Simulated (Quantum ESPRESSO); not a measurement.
# Carriers in CdPbS2 (invented, CuAu-ordered zincblende type), part 5 of 7

Wanted: the gap, valleys, effective masses and constant-relaxation-time transport of CdPbS2 (invented, CuAu-ordered zincblende type).

Quantum ESPRESSO 7.5; DFT PBEsol, scalar-relativistic, plane waves, GBRV ultrasoft pseudopotentials.

So far, gap on the ground-state mesh (eV): step 3 (relaxing the structure) 1.03. The relaxed cell has a = 4.309, c = 6.315 Å (conventional setting).

## (6) Bands along a path

The levels are followed along a path through the zone.

A path through the symmetry points, for the eye.

Contents of bands.in:

```
&control
  verbosity = 'high'
   calculation = 'bands'
   prefix = 'x'
   outdir = './tmp'
   pseudo_dir = './pseudo'
/
&system
  nbnd = 29
   ibrav = 0
   nat = 4
   ntyp = 3
   ecutwfc = 40.0
   ecutrho = 240.0
   occupations = 'smearing'
   smearing = 'mv'
   degauss = 0.02
/
&electrons
  diago_full_acc = .true.
  diago_thr_init = 1.0d-9
   conv_thr = 1.0d-12
   mixing_beta = 0.7
   electron_maxstep = 100
/
ATOMIC_SPECIES
 Cd    112.4140  Cd.upf
 Pb    207.2000  Pb.upf
 S      32.0600  S.upf
CELL_PARAMETERS angstrom
     4.309475268    0.000000000    0.000000000
     0.000000000    4.309475268    0.000000000
     0.000000000    0.000000000    6.314595757
ATOMIC_POSITIONS crystal
 Cd     0.000000000   0.000000000   0.000000000
 Pb     0.500000000   0.500000000   0.500000000
 S      0.000000000   0.500000000   0.214411808
 S      0.500000000   0.000000000   0.785588192
K_POINTS crystal
 75
   0.000000000  0.000000000  0.000000000 1
   0.000000000  0.062500000  0.000000000 1
   0.000000000  0.125000000  0.000000000 1
   0.000000000  0.187500000  0.000000000 1
   0.000000000  0.250000000  0.000000000 1
   0.000000000  0.312500000  0.000000000 1
   0.000000000  0.375000000  0.000000000 1
   0.000000000  0.437500000  0.000000000 1
      [... 67 more points cut here ...]
```

On the command line:

```sh
$ OMP_NUM_THREADS=1 mpirun -n 4 pw.x -nk 4 -in bands.in > bands.out
```

The program printed:

```text
[banner, memory and clock lines left out]
Program PWSCF v.7.5

     Atomic positions and unit cell read from directory:
     ./tmp/x.save/

     Message from routine setup:
     using ibrav=0 with symmetry is DISCOURAGED, use correct ibrav instead

     G-vector sticks info

     bravais-lattice index     =            0
     lattice parameter (alat)  =       8.1437  a.u.
     unit-cell volume          =     791.3907 (a.u.)^3
     number of atoms/cell      =            4
     number of atomic types    =            3
     number of electrons       =        38.00
     number of Kohn-Sham states=           29
     kinetic-energy cutoff     =      40.0000  Ry
     charge density cutoff     =     240.0000  Ry
     Exchange-correlation= SLA  PW   PSX  PSC
                           (   1   4  10   8   0   0   0)

     celldm(1)=   8.143728  celldm(2)=   0.000000  celldm(3)=   0.000000
     celldm(4)=   0.000000  celldm(5)=   0.000000  celldm(6)=   0.000000

     crystal axes: (cart. coord. in units of alat)
               a(1) = (   1.000000   0.000000   0.000000 )
               a(2) = (   0.000000   1.000000   0.000000 )
               a(3) = (   0.000000   0.000000   1.465282 )

     reciprocal axes: (cart. coord. in units 2 pi/alat)
               b(1) = (  1.000000  0.000000  0.000000 )
               b(2) = (  0.000000  1.000000  0.000000 )
               b(3) = (  0.000000  0.000000  0.682463 )

     PseudoPot. # 1 for Cd read from file:
     ./pseudo/Cd.upf
     Pseudo is Ultrasoft + core correction, Zval = 12.0
     Using radial grid of  889 points,  6 beta functions with:
                l(1) =   0
                l(2) =   0
                l(3) =   1
                l(4) =   1
                l(5) =   2
                l(6) =   2
     Q(r) pseudized with  6 coefficients,  rinner =    1.000   1.000   1.000
                                                       1.000   1.000

     PseudoPot. # 2 for Pb read from file:
     ./pseudo/Pb.upf
     Pseudo is Ultrasoft + core correction, Zval = 14.0
     Using radial grid of  899 points,  6 beta functions with:
                l(1) =   0
                l(2) =   0
                l(3) =   1
                l(4) =   1
                l(5) =   2
                l(6) =   2
     Q(r) pseudized with  6 coefficients,  rinner =    1.000   1.000   1.000
                                                       1.000   1.000

     PseudoPot. # 3 for S  read from file:
     ./pseudo/S.upf
     Pseudo is Ultrasoft + core correction, Zval =  6.0
     Using radial grid of  907 points,  6 beta functions with:
                l(1) =   0
                l(2) =   0
                l(3) =   1
                l(4) =   1
                l(5) =   2
                l(6) =   2
     Q(r) pseudized with  8 coefficients,  rinner =    1.300   1.300   1.300
                                                       1.300   1.300

     atomic species   valence    mass     pseudopotential
     Cd               12.00   112.41400     Cd( 1.00)
     Pb               14.00   207.20000     Pb( 1.00)
     S                 6.00    32.06000     S ( 1.00)

      8 Sym. Ops. (no inversion) found

   Cartesian axes

     site n.     atom                  positions (alat units)
         1        Cd     tau(   1) = (   0.0000000   0.0000000   0.0000000  )
         2        Pb     tau(   2) = (   0.5000000   0.5000000   0.7326409  )
         3        S      tau(   3) = (   0.0000000   0.5000000   0.3141737  )
         4        S      tau(   4) = (   0.5000000   0.0000000   1.1511081  )

   Crystallographic axes

     site n.     atom                  positions (cryst. coord.)
         1        Cd     tau(   1) = (  0.0000000  0.0000000  0.0000000  )
         2        Pb     tau(   2) = (  0.5000000  0.5000000  0.5000000  )
         3        S      tau(   3) = (  0.0000000  0.5000000  0.2144118  )
         4        S      tau(   4) = (  0.5000000  0.0000000  0.7855882  )

     number of k points=    75  Marzari-Vanderbilt smearing, width (Ry)=  0.0200
                       cart. coord. in units 2pi/alat
        k(    1) = (   0.0000000   0.0000000   0.0000000), wk =   0.0266667
        k(    2) = (   0.0000000   0.0625000   0.0000000), wk =   0.0266667
        k(    3) = (   0.0000000   0.1250000   0.0000000), wk =   0.0266667
        k(    4) = (   0.0000000   0.1875000   0.0000000), wk =   0.0266667
        k(    5) = (   0.0000000   0.2500000   0.0000000), wk =   0.0266667
        k(    6) = (   0.0000000   0.3125000   0.0000000), wk =   0.0266667
        [...]

                       cryst. coord.
        k(    1) = (   0.0000000   0.0000000   0.0000000), wk =   0.0266667
        k(    2) = (   0.0000000   0.0625000   0.0000000), wk =   0.0266667
        k(    3) = (   0.0000000   0.1250000   0.0000000), wk =   0.0266667
        k(    4) = (   0.0000000   0.1875000   0.0000000), wk =   0.0266667
        k(    5) = (   0.0000000   0.2500000   0.0000000), wk =   0.0266667
        k(    6) = (   0.0000000   0.3125000   0.0000000), wk =   0.0266667
        [...]

     Dense  grid:    49627 G-vectors     FFT dimensions: (  45,  45,  60)

     Smooth grid:    27061 G-vectors     FFT dimensions: (  36,  36,  50)

     Dynamical RAM for                 wfc:       1.50 MB

     Dynamical RAM for     wfc (w. buffer):       1.50 MB

     Dynamical RAM for           str. fact:       2.27 MB

     Dynamical RAM for           local pot:       0.00 MB

     Dynamical RAM for          nlocal pot:       3.71 MB

     Dynamical RAM for                qrad:       3.73 MB

     Dynamical RAM for          rho,v,vnew:       5.05 MB

     Dynamical RAM for           G-vectors:       3.05 MB

     Dynamical RAM for          h,s,v(r/c):       0.15 MB

     Dynamical RAM for          <psi|beta>:       0.03 MB

     Dynamical RAM for                 psi:       2.99 MB

     Dynamical RAM for                hpsi:       2.99 MB

     Dynamical RAM for                spsi:       2.99 MB

     Dynamical RAM for      wfcinit/wfcrot:       3.01 MB

     Dynamical RAM for           addusdens:      36.16 MB

     Check: negative core charge=   -0.000004

     The potential is recalculated from file :
     ./tmp/x.save/charge-density

     negative rho (up, down):  3.656E-02 0.000E+00
     Starting wfcs are   26 randomized atomic wfcs +    3 random wfcs

     Band Structure Calculation
     Davidson diagonalization with overlap

     Computing kpt #:     1  of    19 on this pool

     Computing kpt #:     2  of    19 on this pool

     Computing kpt #:     3  of    19 on this pool

     Computing kpt #:     4  of    19 on this pool

     Computing kpt #:     5  of    19 on this pool

     Computing kpt #:     6  of    19 on this pool

     Computing kpt #:     7  of    19 on this pool

     Computing kpt #:     8  of    19 on this pool

     Computing kpt #:     9  of    19 on this pool

     Computing kpt #:    10  of    19 on this pool

     Computing kpt #:    11  of    19 on this pool

     Computing kpt #:    12  of    19 on this pool

     Computing kpt #:    13  of    19 on this pool

     Computing kpt #:    14  of    19 on this pool

     Computing kpt #:    15  of    19 on this pool

     Computing kpt #:    16  of    19 on this pool

     Computing kpt #:    17  of    19 on this pool

     Computing kpt #:    18  of    19 on this pool

     Computing kpt #:    19  of    19 on this pool

     ethr =  1.00E-09,  avg # of iterations = 90.0

     End of band structure calculation

          k = 0.0000 0.0000 0.0000 (  3421 PWs)   bands (ev):

   -10.8920 -10.7963 -10.7841 -10.7841 -10.7540  -7.1855  -6.3682  -2.5196
    -2.5196  -2.4966  -2.1749  -2.1678  -1.7073   2.9792   2.9792   3.4543
     4.2892   4.5809   4.5809   7.4392   7.7869   9.0256   9.0256   9.9049
    12.1735  13.1796  13.9224  13.9224  14.0573

          k = 0.0000 0.0625 0.0000 (  3401 PWs)   bands (ev):

   -10.8906 -10.7967 -10.7858 -10.7840 -10.7536  -7.1707  -6.3666  -2.5455
    -2.5192  -2.4668  -2.1702  -2.1663  -1.7084   2.8922   2.9985   3.3361
     4.2651   4.5721   4.6577   7.4978   7.8303   9.0170   9.0417   9.9650
    12.1850  13.2055  13.8126  13.8614  14.0664

          k = 0.0000 0.1250 0.0000 (  3387 PWs)   bands (ev):

   -10.8866 -10.7978 -10.7908 -10.7838 -10.7524  -7.1273  -6.3628  -2.5758
    -2.5179  -2.4237  -2.1772  -2.1475  -1.7078   2.6869   3.0400   3.0555
     4.1773   4.5451   4.8279   7.6378   7.9260   9.0521   9.0882  10.1351
    12.2037  13.0837  13.5388  13.9197  14.1145

          k = 0.0000 0.1875 0.0000 (  3385 PWs)   bands (ev):

   -10.8806 -10.7996 -10.7983 -10.7836 -10.7505  -7.0589  -6.3592  -2.6000
    -2.5161  -2.3758  -2.1878  -2.1373  -1.6937   2.4557   2.6614   3.1469
     4.0054   4.4982   5.0165   7.8070   8.0017   9.1600   9.2003  10.3901
    12.2408  12.7508  13.1960  14.0135  14.3840

     [... levels at further points cut ...]
          k = 0.5000 0.5000 0.3412 (  3384 PWs)   bands (ev):

   -10.8354 -10.8354 -10.8193 -10.7969 -10.7324  -6.2899  -6.2899  -2.4062
    -2.3316  -2.3023  -2.2212  -2.0178  -2.0178   0.8954   2.3717   2.4907
     2.4907   2.9254   5.8175   8.3486   8.3486  10.2624  10.5882  10.5882
    10.8056  11.4092  13.5072  14.0393  15.3134

     XML data file, pseudopotentials, collected wavefunctions
```

Run time: 57 s. Hardware: 4 MPI ranks of Arm Neoverse V1, shared host; peak memory 0.09 GiB.

Electronic bands along the path, in eV, zero at the Fermi or highest occupied level of the dense run; v1 is the highest filled band, c1 the lowest empty one:

| point | v4 | v3 | v2 | v1 | c1 | c2 | c3 | c4 |
| --- | --- | --- | --- | --- | --- | --- | --- | --- |
| Γ | -3.07 | -2.24 | -1.95 | -1.95 | 0.91 | 1.26 | 2.50 | 2.50 |
| halfway | -3.26 | -2.77 | -2.10 | -1.34 | 1.45 | 1.54 | 2.72 | 2.83 |
| X | -3.70 | -2.70 | -2.52 | -1.00 | 1.86 | 2.23 | 2.33 | 2.98 |
| halfway | -3.67 | -3.44 | -3.23 | -1.01 | 1.14 | 1.32 | 2.98 | 3.62 |
| M | -3.75 | -3.75 | -3.33 | -1.42 | 0.45 | 0.45 | 2.59 | 4.89 |
| halfway | -3.98 | -3.00 | -2.85 | -0.97 | 0.99 | 2.10 | 2.99 | 3.19 |
| Γ | -3.07 | -2.24 | -1.95 | -1.95 | 0.91 | 1.26 | 2.50 | 2.50 |
| halfway | -3.38 | -2.23 | -2.23 | -1.48 | 0.75 | 1.52 | 2.79 | 2.79 |
| Z | -3.06 | -2.64 | -2.64 | -0.86 | 0.43 | 2.14 | 2.25 | 3.10 |
| halfway | -2.99 | -2.89 | -2.56 | -1.29 | 0.89 | 2.11 | 2.92 | 3.07 |
| R | -2.68 | -2.56 | -2.50 | -2.40 | 0.33 | 2.72 | 3.00 | 3.16 |
| halfway | -3.70 | -3.34 | -2.88 | -1.20 | 1.31 | 1.96 | 3.35 | 4.08 |
| A | -4.04 | -4.04 | -3.60 | -0.71 | 1.82 | 1.82 | 3.74 | 4.06 |
| halfway | -3.79 | -2.89 | -2.63 | -1.15 | 1.39 | 2.32 | 2.65 | 3.76 |
| Z | -3.06 | -2.64 | -2.64 | -0.86 | 0.43 | 2.14 | 2.25 | 3.10 |
| jump to X | -3.70 | -2.70 | -2.52 | -1.00 | 1.86 | 2.23 | 2.33 | 2.98 |
| halfway | -3.12 | -2.69 | -2.51 | -1.55 | 0.96 | 2.66 | 2.83 | 2.84 |
| R | -2.68 | -2.56 | -2.50 | -2.40 | 0.33 | 2.72 | 3.00 | 3.16 |
| jump to M | -3.75 | -3.75 | -3.33 | -1.42 | 0.45 | 0.45 | 2.59 | 4.89 |
| halfway | -3.90 | -3.90 | -3.47 | -1.06 | 1.01 | 1.01 | 3.04 | 4.59 |
| A | -4.04 | -4.04 | -3.60 | -0.71 | 1.82 | 1.82 | 3.74 | 4.06 |

On this path the gap is indirect, 1.03 eV, with the valence top at A and the conduction bottom at R. The least direct gap is 1.29 eV.

(Continued in part 6 of 7.)

[Launcher and loader lines and one remark on files are left out of these logs.]

[Logs are printed without paths, hosts, clocks, repeated set-up lines and the standing remarks that a program may print on its own settings, such as how far it seeks lower states.]

[Hosts, paths, dates, database ids (printed as entryN), source tags and the programs' standing remarks are cut or masked in the printed files.]
